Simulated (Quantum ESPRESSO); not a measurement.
# Cd2SeS (invented, CuAu-ordered zincblende type): band edges, effective masses and transport, part 2 of 6

Aim: where do the bands of Cd2SeS (invented, CuAu-ordered zincblende type) have their extrema, how heavy are electrons and holes, and what Seebeck coefficient follows?

Quantum ESPRESSO 7.5; DFT PBE, scalar-relativistic, plane waves, GBRV ultrasoft pseudopotentials.

So far, gap on the ground-state mesh (eV): step 2 (a first look on a coarse mesh) 0.798.

## (3) Relaxing the structure

Gaps and masses hang on the geometry, which is therefore relaxed at this level first.

File relax.in:

```
&CONTROL
  calculation   = 'vc-relax'
  prefix        = 'x'
  outdir        = './tmp'
  pseudo_dir    = './pseudo'
  tprnfor       = .true.
  tstress       = .true.
  forc_conv_thr = 2.0d-05
  etot_conv_thr = 1.0d-07
  nstep         = 40
/
&SYSTEM
  ibrav       = 0
  nat         = 4
  ntyp        = 3
  ecutwfc     = 40.0
  ecutrho     = 240.0
  occupations = 'fixed'
  nbnd        = 20
/
&ELECTRONS
  conv_thr         = 1.0d-11
  mixing_beta      = 0.7
  electron_maxstep = 100
/
&IONS
/
&CELL
  press_conv_thr = 0.1
/
ATOMIC_SPECIES
 S      32.0600  S.upf
 Se     78.9710  Se.upf
 Cd    112.4140  Cd.upf
CELL_PARAMETERS angstrom
     4.237620000    0.000000000    0.000000000
     0.000000000    4.237620000    0.000000000
     0.000000000    0.000000000    5.992900000
ATOMIC_POSITIONS crystal
 S      0.000000000   0.000000000   0.000000000
 Se     0.500000000   0.500000000   0.500000000
 Cd     0.000000000   0.500000000   0.250000000
 Cd     0.500000000   0.000000000   0.750000000
K_POINTS automatic
 6 6 4 0 0 0
```

On the command line:

```console
> OMP_NUM_THREADS=1 mpirun -n 4 pw.x -nk 4 -in relax.in > relax.out
```

Output:

```text
[banner, memory and clock lines left out]
Program PWSCF v.7.5

     Message from routine setup:
     using ibrav=0 with symmetry is DISCOURAGED, use correct ibrav instead

     G-vector sticks info

     bravais-lattice index     =            0
     lattice parameter (alat)  =       8.0079  a.u.
     unit-cell volume          =     726.2358 (a.u.)^3
     number of atoms/cell      =            4
     number of atomic types    =            3
     number of electrons       =        36.00
     number of Kohn-Sham states=           20
     kinetic-energy cutoff     =      40.0000  Ry
     charge density cutoff     =     240.0000  Ry
     scf convergence threshold =      1.0E-11
     mixing beta               =       0.7000
     number of iterations used =            8  plain     mixing
     energy convergence thresh.=      1.0E-07
     force convergence thresh. =      2.0E-05
     press convergence thresh. =      1.0E-01
     Exchange-correlation= SLA  PW   PBE  PBE
                           (   1   4   3   4   0   0   0)
     nstep                     =           40

     celldm(1)=   8.007941  celldm(2)=   0.000000  celldm(3)=   0.000000
     celldm(4)=   0.000000  celldm(5)=   0.000000  celldm(6)=   0.000000

     crystal axes: (cart. coord. in units of alat)
               a(1) = (   1.000000   0.000000   0.000000 )
               a(2) = (   0.000000   1.000000   0.000000 )
               a(3) = (   0.000000   0.000000   1.414214 )

     reciprocal axes: (cart. coord. in units 2 pi/alat)
               b(1) = (  1.000000  0.000000  0.000000 )
               b(2) = (  0.000000  1.000000  0.000000 )
               b(3) = (  0.000000  0.000000  0.707107 )

     PseudoPot. # 1 for S  read from file:
     ./pseudo/S.upf
     Pseudo is Ultrasoft + core correction, Zval =  6.0
     Using radial grid of  907 points,  6 beta functions with:
                l(1) =   0
                l(2) =   0
                l(3) =   1
                l(4) =   1
                l(5) =   2
                l(6) =   2
     Q(r) pseudized with  8 coefficients,  rinner =    1.300   1.300   1.300
                                                       1.300   1.300

     PseudoPot. # 2 for Se read from file:
     ./pseudo/Se.upf
     Pseudo is Ultrasoft + core correction, Zval =  6.0
     Using radial grid of  877 points,  6 beta functions with:
                l(1) =   0
                l(2) =   0
                l(3) =   1
                l(4) =   1
                l(5) =   2
                l(6) =   2
     Q(r) pseudized with  8 coefficients,  rinner =    1.300   1.300   1.300
                                                       1.300   1.300

     PseudoPot. # 3 for Cd read from file:
     ./pseudo/Cd.upf
     Pseudo is Ultrasoft + core correction, Zval = 12.0
     Using radial grid of  889 points,  6 beta functions with:
                l(1) =   0
                l(2) =   0
                l(3) =   1
                l(4) =   1
[...]
Q(r) pseudized with  6 coefficients,  rinner =    1.000   1.000   1.000
                                                       1.000   1.000

     atomic species   valence    mass     pseudopotential
     S                 6.00    32.06000     S ( 1.00)
     Se                6.00    78.97100     Se( 1.00)
     Cd               12.00   112.41400     Cd( 1.00)

      8 Sym. Ops. (no inversion) found

   Cartesian axes

     site n.     atom                  positions (alat units)
         1        S      tau(   1) = (   0.0000000   0.0000000   0.0000000  )
         2        Se     tau(   2) = (   0.5000000   0.5000000   0.7071068  )
         3        Cd     tau(   3) = (   0.0000000   0.5000000   0.3535534  )
         4        Cd     tau(   4) = (   0.5000000   0.0000000   1.0606602  )

     number of k points=    30
                       cart. coord. in units 2pi/alat
        k(    1) = (   0.0000000   0.0000000   0.0000000), wk =   0.0138889
        k(    2) = (   0.0000000   0.0000000   0.1767767), wk =   0.0277778
        k(    3) = (   0.0000000   0.0000000  -0.3535534), wk =   0.0138889
        k(    4) = (   0.0000000   0.1666667   0.0000000), wk =   0.0555556
        k(    5) = (   0.0000000   0.1666667   0.1767767), wk =   0.1111111
        k(    6) = (   0.0000000   0.1666667  -0.3535534), wk =   0.0555556
        k(    7) = (   0.0000000   0.3333333   0.0000000), wk =   0.0555556
        k(    8) = (   0.0000000   0.3333333   0.1767767), wk =   0.1111111
        k(    9) = (   0.0000000   0.3333333  -0.3535534), wk =   0.0555556
        k(   10) = (   0.0000000  -0.5000000   0.0000000), wk =   0.0277778
        k(   11) = (   0.0000000  -0.5000000   0.1767767), wk =   0.0555556
        k(   12) = (   0.0000000  -0.5000000  -0.3535534), wk =   0.0277778
        k(   13) = (   0.1666667   0.1666667   0.0000000), wk =   0.0555556
        k(   14) = (   0.1666667   0.1666667   0.1767767), wk =   0.1111111
        k(   15) = (   0.1666667   0.1666667  -0.3535534), wk =   0.0555556
        k(   16) = (   0.1666667   0.3333333   0.0000000), wk =   0.1111111
[...]
Dense  grid:    45695 G-vectors     FFT dimensions: (  40,  40,  60)

     Smooth grid:    24729 G-vectors     FFT dimensions: (  36,  36,  45)

     Check: negative core charge=   -0.000001

     Initial potential from superposition of free atoms

     starting charge      34.9998, renormalised to      36.0000

     negative rho (up, down):  3.954E-02 0.000E+00
     Starting wfcs are   26 randomized atomic wfcs

     per-process dynamical memory:    73.3 Mb

     Self-consistent Calculation

     iteration #  1     ecut=    40.00 Ry     beta= 0.70
     Davidson diagonalization with overlap
     ethr =  1.00E-02,  avg # of iterations =  2.0

     Threshold (ethr) on eigenvalues was too large:
     Diagonalizing with lowered threshold

     Davidson diagonalization with overlap
     ethr =  5.56E-04,  avg # of iterations =  2.0

     negative rho (up, down):  3.834E-02 0.000E+00

     total energy              =    -297.23478244 Ry
     estimated scf accuracy    <       0.20593689 Ry

     iteration #  2     ecut=    40.00 Ry     beta= 0.70
     Davidson diagonalization with overlap
     ethr =  5.72E-04,  avg # of iterations =  2.0

     negative rho (up, down):  3.948E-02 0.000E+00

     total energy              =    -297.30478443 Ry
     estimated scf accuracy    <       0.11798139 Ry

     iteration #  3     ecut=    40.00 Ry     beta= 0.70
     Davidson diagonalization with overlap
     ethr =  3.28E-04,  avg # of iterations =  2.0

     negative rho (up, down):  3.977E-02 0.000E+00

[...]
k(   30) = (  -0.4945365  -0.4945365  -0.3497338), wk =   0.0138889

     Dense  grid:    47029 G-vectors     FFT dimensions: (  40,  40,  60)

     Smooth grid:    25739 G-vectors     FFT dimensions: (  36,  36,  48)

     Check: negative core charge=   -0.000001

     Initial potential from superposition of free atoms

     starting charge      34.9998, renormalised to      36.0000

[...]
Starting wfcs are   26 randomized atomic wfcs

     per-process dynamical memory:    75.5 Mb

     Self-consistent Calculation

[...]
c_bands:  1 eigenvalues not converged
[...]
total energy              =    -297.33277828 Ry
[...]
iteration #  7     ecut=    40.00 Ry     beta= 0.70
     Davidson diagonalization with overlap
     ethr =  4.34E-08,  avg # of iterations =  2.8

[...]
total energy              =    -297.33278553 Ry
     estimated scf accuracy    <       0.00000150 Ry

     iteration #  8     ecut=    40.00 Ry     beta= 0.70
     Davidson diagonalization with overlap
     ethr =  4.17E-09,  avg # of iterations =  4.7

[...]
total energy              =    -297.33278640 Ry
     estimated scf accuracy    <       0.00000005 Ry

     iteration #  9     ecut=    40.00 Ry     beta= 0.70
     Davidson diagonalization with overlap
     ethr =  1.43E-10,  avg # of iterations =  7.8

     negative rho (up, down):  4.399E-02 0.000E+00

     total energy              =    -297.33278651 Ry
     estimated scf accuracy    <          5.6E-09 Ry

     iteration # 10     ecut=    40.00 Ry     beta= 0.70
     Davidson diagonalization with overlap
     ethr =  1.55E-11,  avg # of iterations =  3.2

     negative rho (up, down):  4.399E-02 0.000E+00

     total energy              =    -297.33278651 Ry
     estimated scf accuracy    <          2.1E-09 Ry

     iteration # 11     ecut=    40.00 Ry     beta= 0.70
     Davidson diagonalization with overlap
     ethr =  5.75E-12,  avg # of iterations =  3.0

     negative rho (up, down):  4.399E-02 0.000E+00

     total energy              =    -297.33278651 Ry
     estimated scf accuracy    <          1.6E-10 Ry

     iteration # 12     ecut=    40.00 Ry     beta= 0.70
     Davidson diagonalization with overlap
     ethr =  4.40E-13,  avg # of iterations =  6.3

     negative rho (up, down):  4.399E-02 0.000E+00

     total energy              =    -297.33278651 Ry
     estimated scf accuracy    <          1.4E-11 Ry

     iteration # 13     ecut=    40.00 Ry     beta= 0.70
     Davidson diagonalization with overlap
     ethr =  1.00E-13,  avg # of iterations =  2.8

     negative rho (up, down):  4.399E-02 0.000E+00

     total energy              =    -297.33278651 Ry
     estimated scf accuracy    <          1.7E-13 Ry

     iteration # 14     ecut=    40.00 Ry     beta= 0.70
     Davidson diagonalization with overlap
     ethr =  1.00E-13,  avg # of iterations =  1.0

     negative rho (up, down):  4.399E-02 0.000E+00

     End of self-consistent calculation

          k = 0.0000 0.0000 0.0000 (  3227 PWs)   bands (ev):

[...]
k = 0.0000 0.0000 0.1749 (  3195 PWs)   bands (ev):

[...]
k = 0.0000 0.0000-0.3497 (  3224 PWs)   bands (ev):

[...]
k =-0.0000 0.1648 0.0000 (  3194 PWs)   bands (ev):

[...]
k =-0.0000 0.1648 0.1749 (  3202 PWs)   bands (ev):

[...]
k =-0.0000 0.1648-0.3497 (  3200 PWs)   bands (ev):

[...]
k =-0.0000 0.3297 0.0000 (  3200 PWs)   bands (ev):

[...]
k =-0.0000 0.3297 0.1749 (  3205 PWs)   bands (ev):

[...]
k =-0.0000 0.3297-0.3497 (  3210 PWs)   bands (ev):

[...]
k = 0.0000-0.4945 0.0000 (  3208 PWs)   bands (ev):

[...]
k = 0.0000-0.4945 0.1749 (  3200 PWs)   bands (ev):

[...]
k = 0.0000-0.4945-0.3497 (  3244 PWs)   bands (ev):

[...]
k = 0.1648 0.1648 0.0000 (  3205 PWs)   bands (ev):

[...]
k = 0.1648 0.1648 0.1749 (  3201 PWs)   bands (ev):

[...]
k = 0.1648 0.1648-0.3497 (  3192 PWs)   bands (ev):

[...]
k = 0.1648 0.3297 0.0000 (  3198 PWs)   bands (ev):

[...]
k = 0.1648 0.3297 0.1749 (  3200 PWs)   bands (ev):

[...]
k = 0.1648 0.3297-0.3497 (  3196 PWs)   bands (ev):

[...]
k = 0.1648-0.4945 0.0000 (  3220 PWs)   bands (ev):

[...]
k = 0.1648-0.4945 0.1749 (  3204 PWs)   bands (ev):

[...]
k = 0.1648-0.4945-0.3497 (  3200 PWs)   bands (ev):

[...]
k = 0.3297 0.3297 0.0000 (  3238 PWs)   bands (ev):

[...]
k = 0.3297 0.3297 0.1749 (  3206 PWs)   bands (ev):

[...]
3.5547   3.6430   8.8189   8.9908

          k = 0.3297 0.3297-0.3497 (  3206 PWs)   bands (ev):

[...]
3.7731   3.7912   9.0360   9.1232

          k = 0.3297-0.4945 0.0000 (  3222 PWs)   bands (ev):

[...]
3.1548   3.3702   8.4619   8.9016

          k = 0.3297-0.4945 0.1749 (  3228 PWs)   bands (ev):

[...]
3.3733   3.4935   8.7386   8.8521

          k = 0.3297-0.4945-0.3497 (  3192 PWs)   bands (ev):

    -6.9397  -6.8786  -2.6606  -2.6478  -2.6276  -2.5941  -2.4607  -2.4587
    -2.4188  -2.4170  -2.0277  -1.9771   1.0256   1.1322   2.6013   2.8477
     3.4124   3.4598   9.2313   9.3967

          k =-0.4945-0.4945 0.0000 (  3176 PWs)   bands (ev):

    -6.9090  -6.8506  -2.6157  -2.6157  -2.5556  -2.5340  -2.5340  -2.5116
    -2.3701  -2.3701  -2.1209  -2.0365   1.0373   1.0373   2.9927   3.1554
     3.1554   3.3010   8.0756   8.4780

          k =-0.4945-0.4945 0.1749 (  3228 PWs)   bands (ev):

    -6.9097  -6.8509  -2.6157  -2.6157  -2.6026  -2.5445  -2.5071  -2.5071
    -2.3880  -2.3880  -2.0412  -1.9804   1.0762   1.0762   2.8574   2.9884
     2.9884   3.0833   8.8451   9.0901

          k =-0.4945-0.4945-0.3497 (  3208 PWs)   bands (ev):

    -6.9103  -6.8512  -2.6394  -2.6157  -2.6157  -2.5721  -2.4621  -2.4621
    -2.4234  -2.4234  -1.9705  -1.9290   1.1205   1.1205   2.7308   2.8252
     2.8252   2.8890   9.8105   9.8105

     highest occupied, lowest unoccupied level (ev):     4.8978    5.5820

!    total energy              =    -297.33278651 Ry
     estimated scf accuracy    <          2.6E-14 Ry

     The total energy is the sum of the following terms:
     one-electron contribution =     -84.46667510 Ry
     hartree contribution      =      68.23696363 Ry
     xc contribution           =    -116.92599583 Ry
     ewald contribution        =    -164.17707920 Ry

     convergence has been achieved in  14 iterations

     negative rho (up, down):  4.399E-02 0.000E+00

     Forces acting on atoms (cartesian axes, Ry/au):

     atom    1 type  1   force =     0.00000000    0.00000000    0.00000000
     atom    2 type  2   force =     0.00000000    0.00000000    0.00000000
     atom    3 type  3   force =     0.00000000    0.00000000    0.00002030
     atom    4 type  3   force =     0.00000000    0.00000000   -0.00002030

     Total force =     0.000029     Total SCF correction =     0.000000

     Computing stress (Cartesian axis) and pressure

     negative rho (up, down):  4.399E-02 0.000E+00
          total   stress  (Ry/bohr**3)                   (kbar)     P=        0.85
   0.00000589   0.00000000   0.00000000            0.87        0.00        0.00
   0.00000000   0.00000589   0.00000000            0.00        0.87        0.00
   0.00000000   0.00000000   0.00000550            0.00        0.00        0.81

     XML data file, charge density, pseudopotentials, collected wavefunctions
```

Wall time 83 s (4 MPI ranks of AMD EPYC 9R14 (Zen 4), shared host); peak memory 0.13 GiB; 5.5 min of CPU time.

Step by step:

```tsv
step	energy less that of the first step (eV)	largest force (eV/Å)	volume (Å³)
1	0.0000	0.6246	107.62
2	-0.0265	0.5000	108.75
3	-0.0459	0.3707	109.80
4	-0.0613	0.1878	111.13
5	-0.0648	0.0606	111.81
6	-0.0652	0.0335	111.75
7	-0.0658	0.0050	111.38
8	-0.0658	0.0035	111.24
9	-0.0658	0.0004	111.21
10	-0.0658	0.0003	111.21
11	-0.0711	0.0005	111.21
```

```tsv
conventional cell, symmetrised	before	after	change
a (Å)	4.238	4.284	+1.1 %
b (Å)	4.238	4.284	+1.1 %
c (Å)	5.993	6.058	+1.1 %
volume (Å³/atom)	26.90	27.80	+3.3 %
```

The atoms that moved most (Å, as changes of fractional coordinates times the final cell):

```tsv
atom	dx	dy	dz	length
Cd4	0.000	0.000	0.073	0.073
Cd3	0.000	0.000	-0.073	0.073
```

Final coordinates:

```cif
data_structure
_symmetry_space_group_name_H-M 'P 1'
_symmetry_Int_Tables_number 1
_cell_length_a 4.2844
_cell_length_b 4.2844
_cell_length_c 6.0584
_cell_angle_alpha 90.000
_cell_angle_beta 90.000
_cell_angle_gamma 90.000
_cell_volume 111.21
loop_
_atom_site_label
_atom_site_type_symbol
_atom_site_fract_x
_atom_site_fract_y
_atom_site_fract_z
_atom_site_occupancy
S1 S 0.00000 0.00000 0.00000 1
Se2 Se 0.50000 0.50000 0.50000 1
Cd3 Cd 0.00000 0.50000 0.23803 1
Cd4 Cd 0.50000 0.00000 0.76197 1
```

This step gave:

* free energy: -4045.4186 eV
* energy per atom: -1011.3547 eV
* volume per atom: 27.80 Å³
* pressure: 0.085 GPa
* gap on the ground-state mesh: 0.6842 eV

The relaxation ends with a largest force of 5.2e-4 eV/Å.

(Continued in part 3 of 6.)

[Launcher and loader lines and one remark on files are left out of these logs.]

[Logs are printed without paths, hosts, clocks, repeated set-up lines and the standing remarks that a program may print on its own settings, such as how far it seeks lower states.]

[Hosts, paths, dates, database ids (printed as entryN), source tags and the programs' standing remarks are cut or masked in the printed files.]
